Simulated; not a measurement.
# HfS2 on SnS2: bands of a van der Waals stack, part 4 of 4

On which sheet do the band edges of HfS2 on SnS2 lie?

DFT, PBE, plane-wave PAW, default files, scalar-relativistic (the session's first sound run).

So far, gap on the k-mesh (eV): 1.26 in steps 2, 3 and 4.

## (5) With spin–orbit coupling

This step: DFT, PBE, plane-wave PAW, default files, with spin-orbit coupling.

Spin–orbit coupling splits and shifts levels of heavy atoms, so the bands are solved again with spinors.

Contents of input.yaml:

```yaml
crystal:
  lattice:
    - [3.65775553, 0.0, 0.0]
    - [-1.828877765, 3.1677092098, 0.0]
    - [0.0, 0.0, 22.9308705265]
  atoms:
    - { symbol: S, position: [0.6666666667, 0.3333333333, 0.6910497011] }
    - { symbol: Hf, position: [0.0, 0.0, 0.6283899623] }
    - { symbol: S, position: [0.3333333333, 0.6666666667, 0.5658096249] }
    - { symbol: S, position: [0.6666666667, 0.3333333333, 0.4375990759] }
    - { symbol: Sn, position: [0.3333333333, 0.6666666667, 0.3729836189] }
    - { symbol: S, position: [0.0, 0.0, 0.30831357] }
kpoints:
  mp_grid: { grid: [12, 12, 1] }
  band_path:
    path:
      - [0.3333333333333, 0.3333333333333, 0.0]
      - [0.0, 0.0, 0.0]
      - [0.5, 0.0, 0.0]
      - [0.3333333333333, 0.3333333333333, 0.0]
    npoints: 20
scf:
  occupations: { method: fermi_dirac, width: 0.02 }
  n_extra_bands: 18
hamiltonian:
  xc: pbe
  pseudopotentials: { kind: paw_fr }
output:
  forces: true
  write_potential: true
  volumetric_format: []
  fatbands: true
efield:
  axis: 3
  dipole_correction: true
magnetization:
  noncollinear: true
  spin_orbit: true
```

Run with:

```
> dft run input.yaml --threads 8 --pin off --max-ram 14336MiB --backend cpu --events-out ev --progress --plain --runs-dir out
```

Numbers of over 12 decimals in the logs are rounded to 6 here.

The program printed:

```text
[...]
non-collinear run that drives no moment, with spin-orbit: no starting moment large enough to seed its density (crystal.atoms[].spin), no starting occupations that ask for one, no magnetisation constraint and no magnetic field, so the semilocal B_xc is pinned to zero
Crystal: 6 atoms, lattice volume = 265.693 Å³
Basis set: ecut = 420 eV, 5165 PW (Γ), exchange–correlation on 50×50×320 points (8 copies of the dense FFT grid, shifted against one another)
Bands: 82, of which v1, the nominal top of the filled ones, is band 64 counted from 1 (63 counted from 0)
Symmetry: 6 space group operations + 6 with time reversal
[...]
k-points: 19 of 144 (time reversal used)
Projection manifold: j_resolved (fully-relativistic pseudo-atomic orbitals)
[...]
SCF iter   1: F=—  HF=-25381.823918 eV  |F-HF|=—  |Δ(HF+E_count)|=         —  Δρ=3.45e-2  dr2=4.92e0  dr2_m=0.00e0 (ungated)  ethr=3.10e-3  |M|=0.00e0 ∫|m|=0.00e0 μB  |m|>n=0.0e0 m-floor=0.0e0 τ_xc=0.0e0  β_m=0.30  p=0.000 e·Å  D=7.83e-9 V/Å  ΔV_dip=-0.00 eV  dr2_dipole=3.09e-4  V_vac-E_F(+/−)=6.54/6.54 eV  ⟨swp⟩=8.0  Hψ=8108  notcnv=0  defer=41
[...]
spin=Noncollinear: Resta preconditioning applied to the charge; magnetization (m_x, m_y, m_z) channels mix plain (no charge-response kernel on spin).
SCF iter   2: F=—  HF=-25380.733727 eV  |F-HF|=—  |Δ(HF+E_count)|=    1.09e0  Δρ=2.05e-2  dr2=1.36e0  dr2_m=0.00e0 (ungated)  ethr=3.10e-3  |M|=0.00e0 ∫|m|=0.00e0 μB  |m|>n=0.0e0 m-floor=0.0e0 τ_xc=0.0e0  β_m=0.46  p=-0.002 e·Å  D=-1.26e-3 V/Å  ΔV_dip=0.03 eV  dr2_dipole=1.25e-4  V_vac-E_F(+/−)=6.46/6.43 eV  ⟨swp⟩=3.0  Hψ=2433  notcnv=0  defer=220
[...]
SCF iter  11: F=-25380.414608 eV  HF=-25380.414608 eV  |F-HF|=4.59e-8  |Δ(HF+E_count)|=   2.54e-8  Δρ=2.82e-6  dr2=6.58e-8  dr2_m=0.00e0 (ungated)  ethr=1.56e-10  |M|=0.00e0 ∫|m|=0.00e0 μB  |m|>n=0.0e0 m-floor=0.0e0 τ_xc=0.0e0  p=0.000 e·Å  D=6.87e-5 V/Å  ΔV_dip=-0.00 eV  dr2_dipole=1.31e-8  V_vac-E_F(+/−)=5.79/5.79 eV  ⟨swp⟩=19.5  Hψ=14785  notcnv=0
SCF 1 converged in 11 iterations: F = -25380.414608 eV  dr2 = 6.58e-8
[...]
SCF converged after 11 iterations
Magnetization: |M| = 0.0000 μB,  M = (+0.0000, +0.0000, +0.0000) μB
Absolute magnetization: 0.0000 μB (∫|m|)
  site 0: m = (+0.0000, +0.0000, +0.0000) μB, |m| = 0.0000 μB  (R = 1.05 Å)
  site 1: m = (+0.0000, +0.0000, +0.0000) μB, |m| = 0.0000 μB  (R = 1.05 Å)
  site 2: m = (+0.0000, +0.0000, +0.0000) μB, |m| = 0.0000 μB  (R = 1.05 Å)
  site 3: m = (+0.0000, +0.0000, +0.0000) μB, |m| = 0.0000 μB  (R = 1.06 Å)
  site 4: m = (+0.0000, +0.0000, +0.0000) μB, |m| = 0.0000 μB  (R = 1.06 Å)
  site 5: m = (+0.0000, +0.0000, +0.0000) μB, |m| = 0.0000 μB  (R = 1.06 Å)
Free energy (F): -25380.414608 eV
[...]
Internal energy: -25380.414608 eV  (E = F + TS)
E sigma→0 (E₀):  -25380.414608 eV
Fermi energy:    1.430264 eV
Dipole field:    D = 0.000202 V/Å  (p = 0.000297 e·Å, saw-weighted, corrected)
Work function:   Φ+ = 5.7877 eV   Φ− = 5.7923 eV
[...]
--- Forces (eV/Å), atoms counted from 1 ---
  atom   1  S      0.00000000    -0.00000000     0.07150221
  atom   2  Hf    -0.00000000     0.00000000     0.05690081
  atom   3  S     -0.00000000     0.00000000     0.03379719
  atom   4  S      0.00000000    -0.00000000     0.00057812
  atom   5  Sn    -0.00000000     0.00000000    -0.05727875
  atom   6  S     -0.00000000     0.00000000    -0.10557297
  max |Σ_I F_I| component: 7.34e-5 eV/Å
--- Band table (eV; the first three rows and the last of 19) ---
  k-point 0: bands = [... 60 lower, 0.7099, 0.7099, 0.8418, 0.8418, 2.8335, 2.8335, 2.8751, 2.8751, ... 14 higher]
  k-point 1: bands = [... 60 lower, 0.4579, 0.4868, 0.6044, 0.6121, 2.8855, 2.8878, 3.0985, 3.1005, ... 14 higher]
  k-point 2: bands = [... 60 lower, 0.4501, 0.4510, 0.5715, 0.5750, 2.7545, 2.7584, 3.4250, 3.4312, ... 14 higher]
  k-point 18: bands = [... 60 lower, -0.2205, -0.2062, -0.1947, -0.1854, 3.1364, 3.1460, 3.5421, 3.5426, ... 14 higher]
```

It took 83 s on 8 threads of Arm Neoverse V2, shared host; peak memory 3.3 GiB; 11 min of CPU time.

Numbers from this step:

| Quantity | Value |
| --- | --- |
| free energy | -25380.4146 eV |
| Fermi energy | 1.430 eV |
| gap on the k-mesh | 1.199 eV |
| gap on the path | 1.199 eV |
| least direct gap on the path | 1.840 eV |
| valence top on path | 0 eV |
| ionisation potential, upper face | 6.378 eV |
| upper vacuum level less the lowest empty level (Kohn–Sham affinity) | 5.179 eV |
| ionisation potential, lower face | 6.380 eV |

The electronic bands at the labelled points (eV, zero at the valence-band maximum; v1 is the highest filled band, c1 the lowest empty one):

```csv
point,v4,v3,v2,v1,c1,c2,c3,c4
K,-1.06,-1.05,-1.04,-1.03,2.29,2.30,2.70,2.70
halfway,-0.82,-0.81,-0.44,-0.43,2.37,2.38,2.51,2.51
Γ,-0.13,-0.13,0.00,0.00,1.99,1.99,2.03,2.03
halfway,-0.46,-0.46,-0.40,-0.40,1.67,1.68,2.21,2.22
M,-0.75,-0.75,-0.64,-0.64,1.20,1.20,1.29,1.29
halfway,-1.07,-1.06,-0.81,-0.81,1.95,1.96,2.10,2.10
K,-1.06,-1.05,-1.04,-1.03,2.29,2.30,2.70,2.70
```

Of the projections kept (upper, lower, not projected), the largest for each band there; the rest of the weight can lie on other orbitals:

```csv
point,v4,v3,v2,v1,c1,c2,c3,c4
K,lower 0.96,lower 0.96,lower 0.96,lower 0.96,lower 0.93,lower 0.94,upper 0.96,upper 0.96
Γ,upper 0.97,upper 0.97,upper 0.98,upper 0.98,upper 0.93,upper 0.93,upper 0.97,upper 0.97
M,lower 0.75,lower 0.75,lower 0.94,lower 0.94,lower 0.91,lower 0.91,upper 0.96,upper 0.96
K,lower 0.96,lower 0.96,lower 0.96,lower 0.96,lower 0.93,lower 0.94,upper 0.96,upper 0.96
```

Side by side:

```csv
quantity,this run,base run,difference
"ionisation potential, upper face (eV)",6.378,6.4463,-0.0683
upper vacuum level less the lowest empty level (Kohn–Sham affinity) (eV),5.1787,5.1842,-0.00550
gap on the k-mesh (eV),1.1993,1.2621,-0.0629
```

The two runs differ clearly in the gap on the k-mesh: 1.20 eV against 1.26 eV.

## (6) Summary of results

| Quantity | Value |
| --- | --- |
| least gap of the main run, on its meshes and path | 1.26 eV |
| ionisation potential, upper and lower face | 6.45 and 6.45 eV |
| strongest listed peak within 13 eV of the zero, at 1486.7 eV | 11.9 eV binding, mostly Hf 4f |
| strongest listed peak within 13 eV of the zero, at 21.2 eV | 2.4 eV binding, mostly S 3p |
| Hf 5d centre of the filled part | -4.08 eV (2.6 states an atom) |

What this shows: HfS2 on SnS2 has a gap of 1.26 eV without spin–orbit coupling and 1.20 eV with it. At 21.2 eV the valence spectrum has its highest listed peaks within 9.85 eV at 1.3 eV (S 3p), 2.4 eV (S 3p) and 3.2 eV (S 3p). At 1486.7 eV the valence spectrum has its highest listed peak within 13 eV at 11.9 eV (Hf 4f). The shell named is the one with most of the intensity, cross sections included, not always the one with most states there. In the main run, from 1486.7 eV towards hard X-rays the S 3s share grows by 23 points, as its cross section falls more slowly with photon energy than those of the shells it gains on. With unfolded onto the lower sheet's zone, the ionisation potential stays within 0.02 eV. With spin-orbit coupling on, the ionisation potential moves from 6.45 to 6.38 eV. Semilocal functionals put filled localised shells such as Hf 4f too near the top of the filled states. Semilocal Kohn–Sham gaps are too small. Each sheet is strained by 0.5 % to share the cell, which shifts its band edges from those of the free sheet.

[Logs are printed without paths, hosts, clocks, repeated set-up lines and the standing remarks that a program may print on its own settings, such as how far it seeks lower states.]

[Hosts, paths, dates, database ids (printed as entryN), source tags and the programs' standing remarks are cut or masked in the printed files.]

[Maps of the electrostatic potential energy from the program leave out the sawtooth potential of an applied field or a dipole correction, so their vacuum need not be flat; work functions include it.]
